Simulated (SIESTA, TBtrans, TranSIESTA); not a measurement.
# C3 chain between two Sb chains (relaxed at zero bias, lead layers held): electron transport, part 3 of 3

How does C3 chain between two Sb chains (relaxed at zero bias, lead layers held) carry current as the voltage rises? The current runs along the third cell vector; the first and last atoms are layers of the leads.

SIESTA 5.4.2, TranSIESTA 5.4.2 and TBtrans 5.4.2; PBEsol, numerical atomic orbitals (SZP), PseudoDojo norm-conserving files converted to PSML; Green functions with half-infinite leads (the session's first sound run).

So far, transmission at the Fermi level: step 5 (transmission at zero bias, case first run) 2.00; step 7 (bias -0.3 V) 2.00; step 9 (bias -0.6 V) 1.98; step 12 (bias -0.9 V) 1.95.

### 15. Self-consistent junction, 0 V: temperature = 100

This step: PBEsol, numerical atomic orbitals (SZP), PseudoDojo norm-conserving files converted to PSML; open system by non-equilibrium Green functions (TranSIESTA 5.4.2).

Changed here: temperature 100 K. The electronic temperature smooths the filling and the contour's poles. The electrode was run again at this level first.

The input, DEV.fdf:

```
SystemLabel DEV
NumberOfAtoms 13
NumberOfSpecies 2
%block ChemicalSpeciesLabel
  1 51 Sb
  2 6 C
%endblock ChemicalSpeciesLabel
LatticeConstant 1.0 Ang
%block LatticeVectors
  9.000000 0.000000 0.000000
  0.000000 9.000000 0.000000
  0.000000 0.000000 31.260000
%endblock LatticeVectors
AtomicCoordinatesFormat Ang
%block AtomicCoordinatesAndAtomicSpecies
  4.500000 4.500000 1.375000 1
  4.500000 4.500000 4.125000 1
  4.500000 4.500000 6.875000 1
  4.500000 4.500000 9.486083 1
  4.500000 4.500000 12.366490 1
  4.500000 4.500000 14.315277 2
  4.500000 4.500000 15.621592 2
  4.500000 4.500000 16.928646 2
  4.500000 4.500000 18.876703 1
  4.500000 4.500000 21.772519 1
  4.500000 4.500000 24.385000 1
  4.500000 4.500000 27.135000 1
  4.500000 4.500000 29.885000 1
%endblock AtomicCoordinatesAndAtomicSpecies
XC.Functional GGA
XC.Authors PBEsol
PAO.BasisSize SZP
PAO.EnergyShift 0.01 Ry
PAO.SplitNorm 0.15
Mesh.Cutoff 250 Ry
ElectronicTemperature 100 K
Spin non-polarized
MaxSCFIterations 200
SCF.MustConverge true
SCF.DM.Tolerance 0.002
SCF.H.Tolerance 0.03 eV
TS.SCF.DM.Tolerance 0.0001
TS.SCF.H.Tolerance 2.205e-04 Ry
SCF.Mixer.Method Pulay
SCF.Mixer.Weight 0.1
SCF.Mixer.History 10
WriteMullikenPop 1
%block kgrid.MonkhorstPack
  1 0 0 0.0
  0 1 0 0.0
  0 0 5 0.0
%endblock kgrid.MonkhorstPack
%block TS.Elecs
  Left
  Right
%endblock TS.Elecs
%block TS.Elec.Left
  HS ELEC.TSHS
  DM-init bulk
  chemical-potential Left
  semi-inf-direction -A3
  electrode-position 1
  bulk true
  Eta 0.0001 eV
  Out-of-core true
  tbt.Out-of-core false
%endblock TS.Elec.Left
%block TS.Elec.Right
  HS ELEC.TSHS
  DM-init bulk
  chemical-potential Right
  semi-inf-direction +A3
  electrode-position end -1
  bulk true
  Eta 0.0001 eV
  Out-of-core true
  tbt.Out-of-core false
%endblock TS.Elec.Right
%block TS.ChemPots
  Left
  Right
%endblock TS.ChemPots
%block TS.ChemPot.Left
  mu V/2
  contour.eq
    begin
      C-Left
      T-Left
    end
%endblock TS.ChemPot.Left
%block TS.Contour.C-Left
  part circle
  from -50.0 eV + V/2 to -10 kT + V/2
  points 25
  method g-legendre
%endblock TS.Contour.C-Left
%block TS.Contour.T-Left
  part tail
  from prev to inf
  points 10
  method g-fermi
%endblock TS.Contour.T-Left
%block TS.ChemPot.Right
  mu -V/2
  contour.eq
    begin
      C-Right
      T-Right
    end
%endblock TS.ChemPot.Right
%block TS.Contour.C-Right
  part circle
  from -50.0 eV - V/2 to -10 kT - V/2
  points 25
  method g-legendre
%endblock TS.Contour.C-Right
%block TS.Contour.T-Right
  part tail
  from prev to inf
  points 10
  method g-fermi
%endblock TS.Contour.T-Right
TS.Elecs.Neglect.Principal true
TS.Contours.Eq.Pole 2.5 eV
%block TS.Contours.nEq
  neq
%endblock TS.Contours.nEq
%block TS.Contour.nEq.neq
  part line
  from -|V|/2 - 5 kT to |V|/2 + 5 kT
  delta 0.02 eV
  method mid-rule
%endblock TS.Contour.nEq.neq
SaveElectrostaticPotential true
DM.UseSaveDM true
SolutionMethod transiesta
TS.Voltage 0 eV
TS.SCF.dQ.Converge false
TS.Contours.nEq.Eta 0.005 eV
```

Started as:

```console
$ OMP_NUM_THREADS=1 mpirun -n 2 siesta DEV.fdf > main.v0.scf0.out
```

It took 33 s on 2 MPI ranks of Arm Neoverse V1, shared host; peak memory 0.7 GiB.

Numbers from this step:

```yaml
excess_charge_of_the_open_region: 0.125 e
```

The open region is not held to a fixed charge; it ends 0.12 electron over neutrality, which is much: levels can be shifted. The largest force on an atom between the electrode layers and over 3 Å from them is 1.1 eV/Å.

### 16. T(E) at 0 V: temperature = 100

This step: PBEsol, numerical atomic orbitals (SZP), PseudoDojo norm-conserving files converted to PSML; open system by non-equilibrium Green functions (TBtrans 5.4.2).

The input, TBT.fdf:

```
TS.Voltage 0 eV
%block TBT.k
  1 0 0 0.0
  0 1 0 0.0
  0 0 1 0.0
%endblock TBT.k
%block TBT.Contour.line
  from -2.0125 eV to 2.0125 eV
  delta 0.025 eV
  method mid-rule
%endblock TBT.Contour.line
TBT.T.Bulk true
TBT.DOS.Gf true
TBT.T.Eig 3
TBT.Elecs.Eta 0.0001 eV
TBT.DOS.A true
TBT.Current.Orb true
%include DEV.fdf
```

Started as:

```console
$ OMP_NUM_THREADS=1 mpirun -n 2 tbtrans TBT.fdf > main.v0.tbt0.out
```

It took 1.6 s on 2 MPI ranks; peak memory 0.19 GiB.

Numbers from this step:

```yaml
transmission_at_the_fermi_level: 2.003
```

One spin. Table of transmission by energy, zero at the Fermi level:

energy (eV), transmission and a bar:
```
   -2.000       0.01 
   -1.800       0.01 
   -1.600       0.02 
   -1.475       1.25 ###################
   -1.400       1.19 ##################
   -1.200       0.93 ##############
   -1.000       0.80 ############
   -0.800       0.83 ############
   -0.600       1.02 ###############
   -0.400       1.38 #####################
   -0.200       1.82 ###########################
   -0.025       2.01 ##############################
    0.000       2.00 ##############################
    0.200       1.81 ###########################
    0.400       1.56 #######################
    0.600       1.43 #####################
    0.800       1.42 #####################
    1.000       1.53 #######################
    1.200       1.70 #########################
    1.400       1.87 ############################
    1.600       1.95 #############################
    1.675       1.96 #############################
    1.800       1.92 #############################
    2.000       0.27 ####
```

The largest eigenchannels at the Fermi level pass 1.00 and 1.00.

### 17. The I-V curve, case temperature 100 K

This step: PBEsol, numerical atomic orbitals (SZP), PseudoDojo norm-conserving files converted to PSML; open system by non-equilibrium Green functions (SIESTA post-processed).

Current through one cell, both spins against bias:

```
bias (V)  self-consistent (μA)  from the zero-bias transmission (μA)
   0.000                     0                                     0
  -0.300                 -45.5                                 -45.6
  -0.600                 -86.7                                 -86.8
```

### 18. Outcome

```yaml
conductance_first_run: 1.99 G₀
largest_force_component_left_on_a_free_atom_in_the_relaxation_shown_at_its_settings: 0.0121 eV/Å
current_at_minus_0p9_v_first_run: -123 μA
current_at_minus_0p6_v_temperature_100_k: -86.7 μA
```

The junction conducts 1.99 G0 at zero bias and carries -123 μA at -0.9 V. In the case first run the junction passes 66 % of what the lead's channels allow. At -0.9 V the self-consistent current is 1.0 times what the zero-bias transmission gives. The open region's charge is off by over 0.1 electron in 5 of the runs shown, so levels there can be shifted. The leads are evenly spaced chains of single atoms, an idealisation: real ones can dimerise or buckle, and some carry moments. Of the session's 19 records, 5 are not shown: repeated electrode runs and relaxations, cycles of the same form as earlier ones, some side tests of settings, or summaries that rest on unsound runs.

[Logs are printed without paths, hosts, clocks, repeated set-up lines and the standing remarks that a program may print on its own settings, such as how far it seeks lower states.]

[Hosts, paths, dates, database ids (printed as entryN), source tags and the programs' standing remarks are cut or masked in the printed files.]
